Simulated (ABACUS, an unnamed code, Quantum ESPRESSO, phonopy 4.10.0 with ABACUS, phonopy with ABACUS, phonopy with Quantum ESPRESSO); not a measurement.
# BaTa (Pm-3m): zone-centre modes from displaced atoms, part 2 of 2

Wanted: relaxed cell and Γ modes of BaTa (Pm-3m), from more than one program.

Quantum ESPRESSO 7.5; DFT PBEsol, scalar-relativistic, plane waves, PseudoDojo norm-conserving pseudopotentials (first level; the others are named where they enter).

So far. Step 5 (Force constants by phonopy, Quantum ESPRESSO PBEsol …): The lowest optical mode at Γ lies at 131 cm⁻¹. Step 6 (Forces on displaced atoms, ABACUS PBEsol): The largest force component is 0.098 eV/Å.

The structure was built from a prototype and need not be the compound's stable phase.

### Step 7. Force constants by phonopy, ABACUS PBEsol

Input file phonons.py:

```python
import numpy as np
import phonopy

ph = phonopy.load('phonopy_disp.yaml', produce_fc=False, is_nac=False)
f = np.load('forces.npy')
ph.forces = f - f.mean(axis=1, keepdims=True)
ph.produce_force_constants()
ph.symmetrize_force_constants()
ph.run_qpoints([[0, 0, 0]])
print('THz', np.round(ph.qpoints.frequencies[0], 3))
ph.set_irreps([0, 0, 0], degeneracy_tolerance=0.05)
ph.show_irreps()
```

On the command line:

```
$ python phonons.py
```

What it wrote:

```text
THz [-0.    -0.     0.     3.912  3.912  3.912]

-------------------------------
  Irreducible representations
-------------------------------
q-point: [0. 0. 0.]
Point group: m-3m
Point group at q-point: m-3m

Original rotation matrices:

     1         2         3         4         5         6
 --------  --------  --------  --------  --------  --------
  1  0  0  -1  0  0   0 -1  0   0  1  0  -1  0  0   1  0  0
  0  1  0   0 -1  0   1  0  0  -1  0  0   0 -1  0   0  1  0
  0  0  1   0  0 -1   0  0  1   0  0 -1   0  0  1   0  0 -1

     7         8         9        10        11        12
 --------  --------  --------  --------  --------  --------
  0  1  0   0 -1  0   1  0  0  -1  0  0   0 -1  0   0  1  0
 -1  0  0   1  0  0   0 -1  0   0  1  0  -1  0  0   1  0  0
  0  0  1   0  0 -1   0  0 -1   0  0  1   0  0 -1   0  0  1

    13        14        15        16        17        18
 --------  --------  --------  --------  --------  --------
 -1  0  0   1  0  0   0  1  0   0 -1  0   0  0  1   0  0 -1
  0  1  0   0 -1  0   1  0  0  -1  0  0   1  0  0  -1  0  0
  0  0 -1   0  0  1   0  0 -1   0  0  1   0  1  0   0 -1  0

    19        20        21        22        23        24
 --------  --------  --------  --------  --------  --------
  0  0  1   0  0 -1   0  0  1   0  0 -1   0  0  1   0  0 -1
  0 -1  0   0  1  0  -1  0  0   1  0  0   0  1  0   0 -1  0
  1  0  0  -1  0  0   0 -1  0   0  1  0  -1  0  0   1  0  0

    25        26        27        28        29        30
 --------  --------  --------  --------  --------  --------
  0  0 -1   0  0  1   0  0 -1   0  0  1   0  0 -1   0  0  1
  1  0  0  -1  0  0   0 -1  0   0  1  0  -1  0  0   1  0  0
  0 -1  0   0  1  0  -1  0  0   1  0  0   0  1  0   0 -1  0

    31        32        33        34        35        36
 --------  --------  --------  --------  --------  --------
  0  0 -1   0  0  1   0  1  0   0 -1  0   1  0  0  -1  0  0
[...]
37        38        39        40        41        42
 --------  --------  --------  --------  --------  --------
[...]
43        44        45        46        47        48
 --------  --------  --------  --------  --------  --------
[...]
Transformation matrix:

 1.000  0.000  0.000
 0.000  1.000  0.000
 0.000  0.000  1.000

Rotation matrices after transformation matrix:

     E         i        C4        S4       C4^2       sgh
 --------  --------  --------  --------  --------  --------
[...]
C4        S4       C4^2       sgh       C2        sgd
 --------  --------  --------  --------  --------  --------
[...]
C4^2       sgh       C2        sgd       C3        S6
 --------  --------  --------  --------  --------  --------
[...]
C2        sgd       C3        S6        C4        S4
 --------  --------  --------  --------  --------  --------
[...]
C3        S6        C2        sgd       C3        S6
 --------  --------  --------  --------  --------  --------
[...]
C4        S4        C3        S6        C4        S4
 --------  --------  --------  --------  --------  --------
[...]
0  1  0   0 -1  0   0  0  1   0  0 -1   0  0  1   0  0 -1
  1  0  0  -1  0  0   1  0  0  -1  0  0   0 -1  0   0  1  0

    C3        S6        C2        sgd       C3        S6
 --------  --------  --------  --------  --------  --------
  0 -1  0   0  1  0  -1  0  0   1  0  0   0 -1  0   0  1  0
  0  0  1   0  0 -1   0  0  1   0  0 -1   0  0 -1   0  0  1
 -1  0  0   1  0  0   0  1  0   0 -1  0   1  0  0  -1  0  0

    C2        sgd       C3        S6        C4        S4
 --------  --------  --------  --------  --------  --------
 -1  0  0   1  0  0   0  1  0   0 -1  0   1  0  0  -1  0  0
  0  0 -1   0  0  1   0  0 -1   0  0  1   0  0 -1   0  0  1
  0 -1  0   0  1  0  -1  0  0   1  0  0   0  1  0   0 -1  0

Character table:

  1 (  -0.000): T1u
    ( 3,   0.0) ( 3, 180.0) ( 1,   0.0) ( 1, 180.0) ( 1, 180.0) ( 1,   0.0)
    ( 1,   0.0) ( 1, 180.0) ( 1, 180.0) ( 1,   0.0) ( 1, 180.0) ( 1,   0.0)
    ( 1, 180.0) ( 1,   0.0) ( 1, 180.0) ( 1,   0.0) ( 0,   0.0) ( 0,   0.0)
    ( 1, 180.0) ( 1,   0.0) ( 0,   0.0) ( 0,   0.0) ( 1,   0.0) ( 1, 180.0)
    ( 0,   0.0) ( 0,   0.0) ( 1, 180.0) ( 1,   0.0) ( 0,   0.0) ( 0,   0.0)
    ( 1,   0.0) ( 1, 180.0) ( 0,   0.0) ( 0,   0.0) ( 1,   0.0) ( 1, 180.0)
    ( 0,   0.0) ( 0,   0.0) ( 1, 180.0) ( 1,   0.0) ( 0,   0.0) ( 0,   0.0)
    ( 1, 180.0) ( 1,   0.0) ( 0,   0.0) ( 0,   0.0) ( 1,   0.0) ( 1, 180.0)

  4 (   3.912): T1u
    ( 3,   0.0) ( 3, 180.0) ( 1,   0.0) ( 1, 180.0) ( 1, 180.0) ( 1,   0.0)
    ( 1,   0.0) ( 1, 180.0) ( 1, 180.0) ( 1,   0.0) ( 1, 180.0) ( 1,   0.0)
    ( 1, 180.0) ( 1,   0.0) ( 1, 180.0) ( 1,   0.0) ( 0,   0.0) ( 0,   0.0)
    ( 1, 180.0) ( 1,   0.0) ( 0,   0.0) ( 0,   0.0) ( 1,   0.0) ( 1, 180.0)
    ( 0,   0.0) ( 0,   0.0) ( 1, 180.0) ( 1,   0.0) ( 0,   0.0) ( 0,   0.0)
    ( 1,   0.0) ( 1, 180.0) ( 0,   0.0) ( 0,   0.0) ( 1,   0.0) ( 1, 180.0)
    ( 0,   0.0) ( 0,   0.0) ( 1, 180.0) ( 1,   0.0) ( 0,   0.0) ( 0,   0.0)
    ( 1, 180.0) ( 1,   0.0) ( 0,   0.0) ( 0,   0.0) ( 1,   0.0) ( 1, 180.0)
```

Worked out from the results:

```
highest optical zone-centre mode (no LO-TO term) : 130.5 cm⁻¹
lowest optical zone-centre mode                  : 130.5 cm⁻¹
```

No LO-TO term; unit eigenvectors of the mass-weighted matrix. The modes at Γ (shares of kinetic energy by element, %):

```tsv
mode	frequency (cm⁻¹)	symmetry	Ba %	Ta %
1	0.0	T1u	43	57
2	0.0	T1u	43	57
3	0.0	T1u	43	57
4	130.5	T1u	57	43
5	130.5	T1u	57	43
6	130.5	T1u	57	43
```

The highest optical mode goes from 130.6 cm⁻¹ in the first level to 130.5 cm⁻¹ in the same cell.

### Step 8. The two compared: Quantum ESPRESSO PBEsol PseudoDojo 50 (own cell) and ABACUS PBEsol PseudoDojo 50

Modes are matched by rank at each shared wavevector, so modes of unlike symmetry can be paired where their order differs.

Worked out from the results:

- root-mean-square difference: 0.1 cm⁻¹
- largest difference: 0.1 cm⁻¹

Mode numbers are those of the first run; the acoustic modes at Γ are left out. Frequencies side by side, by row:

```tsv
q (reciprocal lattice)	mode	Quantum ESPRESSO PBEsol PseudoDojo 50 (own cell) (cm⁻¹)	ABACUS PBEsol PseudoDojo 50 (cm⁻¹)
0 0 0	4	130.6	130.5
0 0 0	5	130.6	130.5
0 0 0	6	130.6	130.5
```

The largest difference on the solved modes is 0.10 cm⁻¹, 0.077 % of the first level's highest frequency.

### Step 9. The ladder

Results are set side by side.

Optical modes at the zone centre, no LO-TO term. Levels:

```tsv
level	volume (Å³/atom)	highest (cm⁻¹)	median (cm⁻¹)	lowest optical (cm⁻¹)	imaginary modes
Quantum ESPRESSO PBEsol PseudoDojo 50 (own cell)	26.22	130.6	130.6	130.6	0
ABACUS PBEsol PseudoDojo 50	26.22	130.5	130.5	130.5	0
```

The highest mode spans 130.5 to 130.6 cm⁻¹ over the rows.

### Step 10. What came out

```
space group after relaxation                                                      : Pm-3m
highest and lowest optical mode, Quantum ESPRESSO PBEsol PseudoDojo 50 (own cell) : 131 and 131 cm⁻¹
highest and lowest optical mode, ABACUS PBEsol PseudoDojo 50                      : 130 and 130 cm⁻¹
highest optical zone-centre mode (no LO-TO term) (first level)                    : 130.6 cm⁻¹
```

**Reading.** With Quantum ESPRESSO PBEsol the optical modes of BaTa at the zone centre lie at 131 cm⁻¹, so it is stable at Γ. In the first level's cell, ABACUS PBEsol PseudoDojo 50 misses Quantum ESPRESSO PBEsol PseudoDojo 50 by 0.077 % of its highest frequency (root mean square). The levels ran on unlike k meshes (10×10×10 and 12×12×12), which enters the differences in a metal. Where modes are paired by rank, a crossing of modes can hide larger changes than these shares show. No row of the table has an imaginary mode at the zone centre; other wavevectors were not solved. These are harmonic frequencies at zero temperature: anharmonic shifts and linewidths and thermal expansion are left out. Spin-orbit coupling is left out, which can matter for the heavy elements here. In a metal the frequencies hang on the k mesh and the smearing, most of all near Kohn anomalies. The runs are without spin polarisation, although the cell has an odd electron count or an open d or f shell, so a magnetic state was not tested. The unnamed code's run uses PAW files made for PBE under another functional. The structure is a hypothetical one, built on a prototype.

Simulated data, not a measurement (program: phonopy 4.10.0 with ABACUS).

Measured cost of this study's runs, whether or not they are used above (PBEsol, BaTa, 2 atoms), all on 2 threads of AMD EPYC 9R14 (Zen 4), shared host:

| program | run | k-mesh | cutoff | supercell | wall time |
| --- | --- | --- | --- | --- | --- |
| unnamed code | SCF | 4×4×4 | 420 eV | – | 0.69 s |

[Host names and launcher messages were left out of these logs when they were recorded.]

[Logs are printed without paths, hosts, clocks, repeated set-up lines and the standing remarks that a program may print on its own settings, such as how far it seeks lower states.]

[Hosts, paths, dates, database ids (printed as entryN), source tags and the programs' standing remarks are cut or masked in the printed files.]
